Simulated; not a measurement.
# Amorphous Se: valence band and core levels, part 4 of 6

Aim: make a small model of amorphous Se and see how disorder spreads its core levels and valence spectrum.

DFT, PBEsol, plane-wave PAW, scalar-relativistic; PAW set soft_1.

So far. Step 4 (Dynamics at 660 K): Beyond half the shortest lattice vector, 4.9 Å, g(r) counts periodic images.

## Step 5: Dynamics at 300 K

A short run with the thermostat set to 300 K, starting from rest and too brief to equilibrate, lets it settle further; the cutoff and mesh are cut down, since only a plausible structure is wanted.

Contents of input.yaml:

```yaml
crystal:
  lattice:
    - [9.7079283383, 0.0, 0.0]
    - [0.0, 9.7079283383, 0.0]
    - [0.0, 0.0, 9.7079283383]
  atoms:
    - { symbol: Se, position: [0.3227933855, 0.4008497124, 0.7835552834] }
    - { symbol: Se, position: [0.1154305423, 0.7287978833, 0.6390223423] }
    - { symbol: Se, position: [0.1161936274, 0.2763473512, 0.3996272013] }
    - { symbol: Se, position: [0.6008421694, 0.5028354197, 0.177651564] }
    - { symbol: Se, position: [0.355781417, 0.7776597435, 0.2873814406] }
    - { symbol: Se, position: [0.5500306868, 0.9862384597, 0.6502915392] }
    - { symbol: Se, position: [0.4403239029, 0.3025338912, 0.1568060195] }
    - { symbol: Se, position: [0.5156042523, 0.955770213, 0.4054255279] }
    - { symbol: Se, position: [0.9335327511, 0.0300565116, 0.1810158555] }
    - { symbol: Se, position: [0.1897926681, 0.9505629599, 0.6047539759] }
    - { symbol: Se, position: [0.8637873042, 0.7149255367, 0.5012956777] }
    - { symbol: Se, position: [0.801110019, 0.3503686558, 0.9523751961] }
    - { symbol: Se, position: [0.8435397776, 0.5845241993, 0.7025122163] }
    - { symbol: Se, position: [0.469148157, 0.6855804185, 0.1041551477] }
    - { symbol: Se, position: [0.2976383015, 0.9693554964, 0.9003391456] }
    - { symbol: Se, position: [0.215791655, 0.4485850704, 0.5587018747] }
    - { symbol: Se, position: [-0.0360747888, 0.0707371538, 0.563420333] }
    - { symbol: Se, position: [-0.1113559185, 0.5410694234, 0.2967452382] }
    - { symbol: Se, position: [0.6126185766, 1.1166847526, 0.249323973] }
    - { symbol: Se, position: [0.1826170431, 0.4333860117, -0.029796271] }
    - { symbol: Se, position: [0.6423892096, 0.2004239781, 0.8875482299] }
    - { symbol: Se, position: [1.2411315129, 0.0924340849, 0.1317623496] }
    - { symbol: Se, position: [0.8257073221, 0.6703895744, 0.0530892516] }
    - { symbol: Se, position: [0.8174756956, 0.9613675343, 0.7296525574] }
    - { symbol: Se, position: [0.8904551119, 0.3212458779, 0.3893364243] }
    - { symbol: Se, position: [0.2504807223, 0.7319720633, -0.1211232032] }
    - { symbol: Se, position: [0.6253452681, 0.5230826999, 0.6747359725] }
    - { symbol: Se, position: [1.0560305495, 0.2240555192, 0.0366379144] }
    - { symbol: Se, position: [0.6010377045, 0.2703316636, 0.6425895257] }
    - { symbol: Se, position: [0.921003635, 0.8787934514, 0.0025056006] }
kpoints:
  mp_grid: { grid: [1, 1, 1] }
scf:
  occupations: { method: fermi_dirac, width: 0.1 }
  n_extra_bands: 21
hamiltonian:
  xc: pbesol
  pseudopotentials: { kind: paw, paw: { folder: soft_1 }, xc_functional: pbe }
output:
  forces: true
basis:
  ecutwfc: 320
md:
  timestep: 2.5
  n_steps: 264
  ensemble: nvt_langevin
  temperature: 300
  seed: 0
```

The run is started by

```bash
dft run input.yaml --threads 8 --pin off --max-ram 23552MiB --backend cpu --events-out ev --progress --plain --runs-dir out
```

Numbers of over 12 decimals in the logs are rounded to 6 here.

Output:

```text
[...]
Crystal: 30 atoms, lattice volume = 914.913 Å³
Basis set: ecut = 320 eV, 11837 PW (Γ), exchange–correlation on 120×120×120 points (8 copies of the dense FFT grid, shifted against one another)
Bands: 261, of which v1, the nominal top of the filled ones, is band 240 counted from 1 (239 counted from 0)
Symmetry: 1 space group operations
k-points: 1
[...]
SCF iter   1: F=—  HF=-162720.606895 eV  |F-HF|=—  |Δ(HF+E_count)|=         —  Δρ=2.37e-2  dr2=4.96e0  ethr=3.10e-3  ⟨swp⟩=5.0  Hψ=928  notcnv=0
[...]
SCF iter  11: F=-162719.394628 eV  HF=-162719.394628 eV  |F-HF|=1.25e-8  |Δ(HF+E_count)|=   8.73e-9  Δρ=1.08e-6  dr2=1.74e-8  ethr=6.25e-12  ⟨swp⟩=4.0  Hψ=979  notcnv=0
SCF 1 converged in 11 iterations: F = -162719.394628 eV  dr2 = 1.74e-8
[...]
md step     0: t =     0.00 fs  T =     0.0 K  F+E_penalty+E_count = -162719.39462795 eV  E_kin = 0.000000 eV  (11 SCF iters)
[...]
SCF iter   5: F=-162719.401472 eV  HF=-162719.401472 eV  |F-HF|=2.02e-8  |Δ(HF+E_count)|=   6.28e-8  Δρ=9.41e-7  dr2=2.32e-8  ethr=6.25e-12  ⟨swp⟩=3.0  Hψ=1028  notcnv=0
SCF 2 converged in 5 iterations: F = -162719.401472 eV  dr2 = 2.32e-8
md step     1: t =     2.50 fs  T =    16.7 K  F+E_penalty+E_count = -162719.40147192 eV  E_kin = 0.064915 eV  (5 SCF iters)
[...]
SCF iter   6: F=-162719.424761 eV  HF=-162719.424761 eV  |F-HF|=9.60e-9  |Δ(HF+E_count)|=   1.61e-8  Δρ=9.97e-7  dr2=1.46e-8  ethr=6.25e-12  ⟨swp⟩=4.0  Hψ=984  notcnv=0
SCF 3 converged in 6 iterations: F = -162719.424761 eV  dr2 = 1.46e-8
md step     2: t =     5.00 fs  T =    40.7 K  F+E_penalty+E_count = -162719.42476074 eV  E_kin = 0.157712 eV  (6 SCF iters)
[... from here on, the SCF cycles and remarks between the steps are left out ...]
md step     3: t =     7.50 fs  T =    60.0 K  F+E_penalty+E_count = -162719.46222529 eV  E_kin = 0.232771 eV  (6 SCF iters)
md step     4: t =    10.00 fs  T =    88.8 K  F+E_penalty+E_count = -162719.51441255 eV  E_kin = 0.344289 eV  (7 SCF iters)
md step     5: t =    12.50 fs  T =   119.6 K  F+E_penalty+E_count = -162719.58283099 eV  E_kin = 0.463645 eV  (5 SCF iters)
md step     6: t =    15.00 fs  T =   153.0 K  F+E_penalty+E_count = -162719.65830363 eV  E_kin = 0.593186 eV  (5 SCF iters)
md step     7: t =    17.50 fs  T =   193.0 K  F+E_penalty+E_count = -162719.73749396 eV  E_kin = 0.748379 eV  (5 SCF iters)
md step     8: t =    20.00 fs  T =   216.8 K  F+E_penalty+E_count = -162719.81799043 eV  E_kin = 0.840717 eV  (5 SCF iters)
md step     9: t =    22.50 fs  T =   239.0 K  F+E_penalty+E_count = -162719.89391877 eV  E_kin = 0.926662 eV  (5 SCF iters)
md step    10: t =    25.00 fs  T =   298.9 K  F+E_penalty+E_count = -162719.96784684 eV  E_kin = 1.159121 eV  (7 SCF iters)
md step    11: t =    27.50 fs  T =   307.5 K  F+E_penalty+E_count = -162720.03690862 eV  E_kin = 1.192540 eV  (6 SCF iters)
md step    12: t =    30.00 fs  T =   324.8 K  F+E_penalty+E_count = -162720.09597417 eV  E_kin = 1.259368 eV  (5 SCF iters)
md step    13: t =    32.50 fs  T =   346.5 K  F+E_penalty+E_count = -162720.14866229 eV  E_kin = 1.343464 eV  (5 SCF iters)
md step    14: t =    35.00 fs  T =   358.3 K  F+E_penalty+E_count = -162720.19647026 eV  E_kin = 1.389602 eV  (5 SCF iters)
md step    15: t =    37.50 fs  T =   386.3 K  F+E_penalty+E_count = -162720.23832358 eV  E_kin = 1.498166 eV  (5 SCF iters)
md step    16: t =    40.00 fs  T =   372.8 K  F+E_penalty+E_count = -162720.27163375 eV  E_kin = 1.445551 eV  (5 SCF iters)
md step    17: t =    42.50 fs  T =   394.6 K  F+E_penalty+E_count = -162720.29756611 eV  E_kin = 1.530324 eV  (5 SCF iters)
md step    18: t =    45.00 fs  T =   370.7 K  F+E_penalty+E_count = -162720.31563340 eV  E_kin = 1.437319 eV  (5 SCF iters)
md step    19: t =    47.50 fs  T =   376.5 K  F+E_penalty+E_count = -162720.32738005 eV  E_kin = 1.460178 eV  (5 SCF iters)
md step    20: t =    50.00 fs  T =   363.3 K  F+E_penalty+E_count = -162720.33611958 eV  E_kin = 1.408666 eV  (7 SCF iters)
md step    21: t =    52.50 fs  T =   333.1 K  F+E_penalty+E_count = -162720.34390519 eV  E_kin = 1.291838 eV  (6 SCF iters)
md step    22: t =    55.00 fs  T =   336.7 K  F+E_penalty+E_count = -162720.35141073 eV  E_kin = 1.305652 eV  (5 SCF iters)
md step    23: t =    57.50 fs  T =   340.5 K  F+E_penalty+E_count = -162720.35571664 eV  E_kin = 1.320297 eV  (5 SCF iters)
md step    24: t =    60.00 fs  T =   317.4 K  F+E_penalty+E_count = -162720.35914219 eV  E_kin = 1.230809 eV  (5 SCF iters)
md step    25: t =    62.50 fs  T =   309.0 K  F+E_penalty+E_count = -162720.36347323 eV  E_kin = 1.198181 eV  (5 SCF iters)
md step    26: t =    65.00 fs  T =   293.5 K  F+E_penalty+E_count = -162720.36461205 eV  E_kin = 1.138103 eV  (6 SCF iters)
md step    27: t =    67.50 fs  T =   305.3 K  F+E_penalty+E_count = -162720.36314035 eV  E_kin = 1.183856 eV  (5 SCF iters)
md step    28: t =    70.00 fs  T =   299.7 K  F+E_penalty+E_count = -162720.36258163 eV  E_kin = 1.162274 eV  (5 SCF iters)
md step    29: t =    72.50 fs  T =   298.8 K  F+E_penalty+E_count = -162720.36457814 eV  E_kin = 1.158781 eV  (6 SCF iters)
md step    30: t =    75.00 fs  T =   305.5 K  F+E_penalty+E_count = -162720.37194979 eV  E_kin = 1.184849 eV  (7 SCF iters)
md step    31: t =    77.50 fs  T =   312.2 K  F+E_penalty+E_count = -162720.38503694 eV  E_kin = 1.210670 eV  (5 SCF iters)
md step    32: t =    80.00 fs  T =   318.1 K  F+E_penalty+E_count = -162720.39879643 eV  E_kin = 1.233576 eV  (5 SCF iters)
md step    33: t =    82.50 fs  T =   320.0 K  F+E_penalty+E_count = -162720.41428201 eV  E_kin = 1.240943 eV  (5 SCF iters)
md step    34: t =    85.00 fs  T =   317.4 K  F+E_penalty+E_count = -162720.42992946 eV  E_kin = 1.230643 eV  (5 SCF iters)
md step    35: t =    87.50 fs  T =   346.0 K  F+E_penalty+E_count = -162720.44273146 eV  E_kin = 1.341893 eV  (5 SCF iters)
md step    36: t =    90.00 fs  T =   359.4 K  F+E_penalty+E_count = -162720.45291968 eV  E_kin = 1.393594 eV  (5 SCF iters)
md step    37: t =    92.50 fs  T =   374.0 K  F+E_penalty+E_count = -162720.46471137 eV  E_kin = 1.450349 eV  (6 SCF iters)
md step    38: t =    95.00 fs  T =   372.0 K  F+E_penalty+E_count = -162720.48177132 eV  E_kin = 1.442610 eV  (6 SCF iters)
md step    39: t =    97.50 fs  T =   363.8 K  F+E_penalty+E_count = -162720.50189852 eV  E_kin = 1.410913 eV  (6 SCF iters)
[...]
md step    82: t =   205.00 fs  T =   291.4 K  F+E_penalty+E_count = -162720.01067704 eV  E_kin = 1.129956 eV  (6 SCF iters)
md step    83: t =   207.50 fs  T =   266.8 K  F+E_penalty+E_count = -162720.01995412 eV  E_kin = 1.034474 eV  (5 SCF iters)
md step    84: t =   210.00 fs  T =   273.8 K  F+E_penalty+E_count = -162720.03537659 eV  E_kin = 1.061926 eV  (5 SCF iters)
md step    85: t =   212.50 fs  T =   276.7 K  F+E_penalty+E_count = -162720.05554748 eV  E_kin = 1.073158 eV  (6 SCF iters)
md step    86: t =   215.00 fs  T =   303.2 K  F+E_penalty+E_count = -162720.07532332 eV  E_kin = 1.175934 eV  (5 SCF iters)
md step    87: t =   217.50 fs  T =   323.8 K  F+E_penalty+E_count = -162720.09511911 eV  E_kin = 1.255780 eV  (5 SCF iters)
md step    88: t =   220.00 fs  T =   324.7 K  F+E_penalty+E_count = -162720.11682326 eV  E_kin = 1.259218 eV  (5 SCF iters)
md step    89: t =   222.50 fs  T =   324.6 K  F+E_penalty+E_count = -162720.14471118 eV  E_kin = 1.258712 eV  (5 SCF iters)
md step    90: t =   225.00 fs  T =   336.4 K  F+E_penalty+E_count = -162720.18269326 eV  E_kin = 1.304541 eV  (7 SCF iters)
md step    91: t =   227.50 fs  T =   328.8 K  F+E_penalty+E_count = -162720.22388328 eV  E_kin = 1.275030 eV  (6 SCF iters)
md step    92: t =   230.00 fs  T =   330.5 K  F+E_penalty+E_count = -162720.26081623 eV  E_kin = 1.281455 eV  (5 SCF iters)
SCF iter   1: F=—  HF=-162720.296959 eV  |F-HF|=—  |Δ(HF+E_count)|=         —  Δρ=7.86e-5  dr2=6.43e-5  ethr=1.09e-7  ⟨swp⟩=3.0  Hψ=823  notcnv=0
[...]
SCF iter   5: F=-162720.296889 eV  HF=-162720.296889 eV  |F-HF|=1.17e-8  |Δ(HF+E_count)|=   3.04e-8  Δρ=1.06e-6  dr2=1.68e-8  ethr=6.25e-12  ⟨swp⟩=4.0  Hψ=988  notcnv=0
SCF 94 converged in 5 iterations: F = -162720.296889 eV  dr2 = 1.68e-8
md step    93: t =   232.50 fs  T =   343.0 K  F+E_penalty+E_count = -162720.29688911 eV  E_kin = 1.330122 eV  (5 SCF iters)
SCF iter   1: F=—  HF=-162720.333575 eV  |F-HF|=—  |Δ(HF+E_count)|=         —  Δρ=6.51e-5  dr2=3.88e-5  ethr=1.34e-7  ⟨swp⟩=3.0  Hψ=825  notcnv=0
[...]
SCF iter   4: F=—  HF=-162720.333506 eV  |F-HF|=—  |Δ(HF+E_count)|=   9.89e-7  Δρ=3.32e-6  dr2=2
```

Run time: 7.6 min. Hardware: 8 threads of AMD EPYC 7B13 (Zen 3), shared host; peak memory 0.96 GiB; 50 min of CPU time.

The trajectory, sampled:

```tsv
time (fs)	T (K)	potential (meV/atom)
0.0	0	0.0
45.0	371	-30.7
87.5	346	-34.9
132.5	348	-37.6
175.0	311	-27.8
220.0	325	-24.1
265.0	316	-36.7
307.5	284	-36.0
352.5	321	-44.2
395.0	303	-45.5
440.0	319	-44.2
485.0	319	-47.9
527.5	316	-49.5
572.5	315	-51.4
615.0	320	-44.5
660.0	310	-48.7
```

Mean square displacement at the end: Se 0.27 Å².

Positions (Å) and forces (eV/Å) at 660.0 fs:

```xyz
30
Lattice="9.708 0.000 0.000 0.000 9.708 0.000 0.000 0.000 9.708" Properties=species:S:1:pos:R:3:forces:R:3 pbc="T T T"
Se    3.459    3.726    7.803   -0.606    0.011   -0.059
Se    1.857    7.564    6.118    0.097   -0.368    0.766
Se    1.782    3.368    3.775    0.400    0.172    0.051
Se    5.577    5.019    1.480   -0.026    0.070    0.124
Se    3.264    7.879    2.802    0.165   -0.125   -0.210
Se    6.032   10.039    5.974   -0.101    0.139    0.152
Se    3.895    2.903    1.619    0.234    0.635   -0.251
Se    4.998    9.766    3.680    0.156   -0.558    0.707
Se    9.193    0.298    1.483   -0.047   -0.126   -0.072
Se    2.029    9.760    5.566   -0.231    0.584   -0.453
Se    8.749    6.719    4.453   -0.046    0.105   -0.319
Se    7.990    3.590    9.600   -0.469   -0.168    0.071
Se    8.439    5.718    6.516   -0.115    0.020    0.311
Se    4.520    7.098    1.032   -0.004   -0.277    0.136
Se    2.678    9.999    8.762    0.137   -0.312   -0.596
Se    2.244    4.584    5.770    0.315    0.196    0.253
Se   -0.108    1.078    6.189    0.214    0.298    0.070
Se   -1.198    5.097    2.651    0.153   -0.438    0.033
Se    5.789   11.285    2.126    0.551    0.147   -0.608
Se    1.855    4.417   -0.330   -0.133    0.031    0.263
Se    6.367    2.234    8.541    0.357    0.548   -0.220
Se   12.138    0.832    1.305   -0.103   -0.140    0.436
Se    7.398    7.017    0.523    0.298    0.279    0.076
Se    8.075    8.972    6.397   -0.041   -0.007    0.047
Se    9.234    3.010    3.768   -0.881    0.239   -0.194
Se    3.251    7.621   -1.463   -0.302   -0.153   -0.105
Se    6.084    5.679    6.969    0.311    0.104   -0.220
Se   10.204    2.332    0.211   -0.167    0.035   -0.711
Se    5.945    3.456    6.325    0.220   -0.830    0.223
Se    9.065    8.506   -0.256   -0.335   -0.113    0.301
```

The pair distribution g(r), Se–Se has structure finer than the step of the table below, so its rows give means over 0.25 Å, whole bins alone (the curve runs from 0.0375 to 5.96 Å). Peaks (Å: height): 2.362: 3.72, 3.188: 1.27, 3.637: 1.77, 4.537: 1.23, 5.512: 1.22.

From the last frames. Table of pair distribution g(r), Se–Se by r; means over each step:

```tsv
r (Å)	pair distribution g(r), Se–Se
2.00	0
2.25	1.46
2.50	1.69
2.75	0.459
3.00	0.672
3.25	0.759
3.50	0.758
3.75	1.58
4.00	1.24
4.25	0.880
4.50	1.05
4.75	0.995
5.00	0.876
5.25	0.942
5.50	0.971
5.75	1.06
```

Beyond half the shortest lattice vector, 4.9 Å, g(r) counts periodic images.

Numbers from this step:

| Quantity | Value |
| --- | --- |
| free energy | -162720.8549 eV |
| energy at zero smearing | -162720.7553 eV |
| smearing term TS | 0.1993 eV |
| Fermi energy | 5.219 eV |
| gap by band count | 0.4385 eV |

## Step 6: Relaxing the atoms

The quenched cell is relaxed to a local minimum.

Contents of input.yaml:

```yaml
crystal:
  lattice:
    - [9.7079283383, 0.0, 0.0]
    - [0.0, 9.7079283383, 0.0]
    - [0.0, 0.0, 9.7079283383]
  atoms:
    - { symbol: Se, position: [0.3562713157, 0.3838150616, 0.8037368813] }
    - { symbol: Se, position: [0.1913227893, 0.7791793478, 0.6302488678] }
    - { symbol: Se, position: [0.1835456912, 0.3469572753, 0.3888925677] }
    - { symbol: Se, position: [0.5745253057, 0.5170303611, 0.1524247403] }
    - { symbol: Se, position: [0.3362466726, 0.8116334575, 0.288641232] }
    - { symbol: Se, position: [0.621307316, 1.0341244379, 0.6154121523] }
    - { symbol: Se, position: [0.4012017421, 0.299056043, 0.1667305994] }
    - { symbol: Se, position: [0.5148456842, 1.0060328551, 0.3790493981] }
    - { symbol: Se, position: [0.9469563812, 0.0306508051, 0.1528047288] }
    - { symbol: Se, position: [0.2089809797, 1.0053125549, 0.5733806433] }
    - { symbol: Se, position: [0.901233952, 0.6920755918, 0.4587306252] }
    - { symbol: Se, position: [0.8230136766, 0.3697739134, 0.9888498148] }
    - { symbol: Se, position: [0.869274324, 0.5889933304, 0.6712180672] }
    - { symbol: Se, position: [0.4656429461, 0.7312052561, 0.1063366646] }
    - { symbol: Se, position: [0.2758596808, 1.0299673081, 0.9025121382] }
    - { symbol: Se, position: [0.2311421751, 0.4722366075, 0.5943294846] }
    - { symbol: Se, position: [-0.0111385325, 0.1110105643, 0.6375305627] }
    - { symbol: Se, position: [-0.1234174699, 0.5250464213, 0.2730794178] }
    - { symbol: Se, position: [0.5963316984, 1.1624114501, 0.2189502004] }
    - { symbol: Se, position: [0.1911048929, 0.4550262332, -0.0339444568] }
    - { symbol: Se, position: [0.6558779467, 0.2301678284, 0.8797564331] }
    - { symbol: Se, position: [1.2503299396, 0.0857269436, 0.1344264575] }
    - { symbol: Se, position: [0.7620861168, 0.7228450899, 0.0538884025] }
    - { symbol: Se, position: [0.8317970925, 0.9241996108, 0.6589765567] }
    - { symbol: Se, position: [0.951202955, 0.3100325315, 0.3881865672] }
    - { symbol: Se, position: [0.3348895026, 0.784999878, -0.1506993034] }
    - { symbol: Se, position: [0.6266922673, 0.5850048615, 0.7179100294] }
    - { symbol: Se, position: [1.051101813, 0.2401865674, 0.0216850855] }
    - { symbol: Se, position: [0.6124347931, 0.3559492974, 0.6514814554] }
    - { symbol: Se, position: [0.9337749123, 0.8761485256, -0.0264214754] }
kpoints:
  mp_grid: { grid: [2, 2, 2] }
scf:
  occupations: { method: fermi_dirac, width: 0.03 }
  n_extra_bands: 23
hamiltonian:
  xc: pbesol
  pseudopotentials: { kind: paw, paw: { folder: soft_1 }, xc_functional: pbe }
output:
  forces: true
relax:
  f_tol: 0.05
  max_steps: 60
```

Output:

```text
[...]
Crystal: 30 atoms, lattice volume = 914.913 Å³
Basis set: ecut = 420 eV, 17845 PW (Γ), exchange–correlation on 144×144×144 points (8 copies of the dense FFT grid, shifted against one another)
Bands: 263, of which v1, the nominal top of the filled ones, is band 240 counted from 1 (239 counted from 0)
Symmetry: 1 space group operations
[...]
k-points: 8
[...]
- { symbol: Se, position: [0.333081, 0.718732, 0.268964] }
    - { symbol: Se, position: [0.645152, 1.019361, 0.585720] }
    - { symbol: Se, position: [0.437310, 0.229756, 0.160332] }
    - { symbol: Se, position: [0.502137, 0.885437, 0.360395] }
[...]
- { symbol: Se, position: [0.642159, 0.573809, 0.627187] }
    - { symbol: Se, position: [1.018040, 0.393573, -0.00111793] }
    - { symbol: Se, position: [0.652422, 0.335628, 0.571481] }
    - { symbol: Se, position: [0.854035, 0.831634, 0.033610] }
[key lines of the parts left out:]
SCF converged after 7 iterations
Free energy (F): -162722.823462 eV
Fermi energy:    5.638266 eV
```

It took 5.8 min on 8 threads; peak memory 7.8 GiB.

Relaxation path (22 of 27):

```tsv
step	energy less that of the first step (eV)	largest force component (eV/Å)
1	0.0000	0.9414
2	-0.8352	0.4262
3	-1.0953	0.4021
5	-1.4274	0.4633
6	-1.6034	0.4918
7	-1.8113	0.3700
8	-1.9981	0.2228
10	-2.3172	0.2448
11	-2.4810	0.2889
12	-2.6413	0.3197
13	-2.8014	0.2161
15	-2.9805	0.2654
16	-3.0308	0.1389
17	-3.0590	0.0903
18	-3.0727	0.0810
20	-3.0804	0.0437
21	-3.0860	0.0493
22	-3.0900	0.0596
23	-3.0942	0.0686
25	-3.1007	0.0530
26	-3.1026	0.0504
27	-3.1038	0.0278
```

The atoms that moved most (Å):

```tsv
atom	dx	dy	dz	length
Se4	0.093	-1.104	1.180	1.618
Se14	-0.007	-1.584	0.299	1.612
Se28	-0.321	1.489	-0.221	1.539
Se19	-0.382	-1.373	-0.549	1.527
Se23	0.205	-0.701	1.201	1.405
Se22	-1.194	-0.435	0.598	1.404
Se26	-0.025	1.239	0.326	1.281
Se18	1.094	0.466	0.157	1.199
```

This step gave:

```yaml
free_energy: -162722.8235 eV
fermi_energy: 5.638 eV
gap_by_band_count: 0.7262 eV
```

The relaxation ends 103 meV an atom lower, with a largest force component of 0.028 eV/Å.

(Part 4 of 6 ends here.)

[Logs are printed without paths, hosts, clocks, repeated set-up lines and the standing remarks that a program may print on its own settings, such as how far it seeks lower states.]

[Hosts, paths, dates, database ids (printed as entryN), source tags and the programs' standing remarks are cut or masked in the printed files.]

[Maps of the electrostatic potential energy from the program leave out the sawtooth potential of an applied field or a dipole correction, so their vacuum need not be flat; work functions include it.]
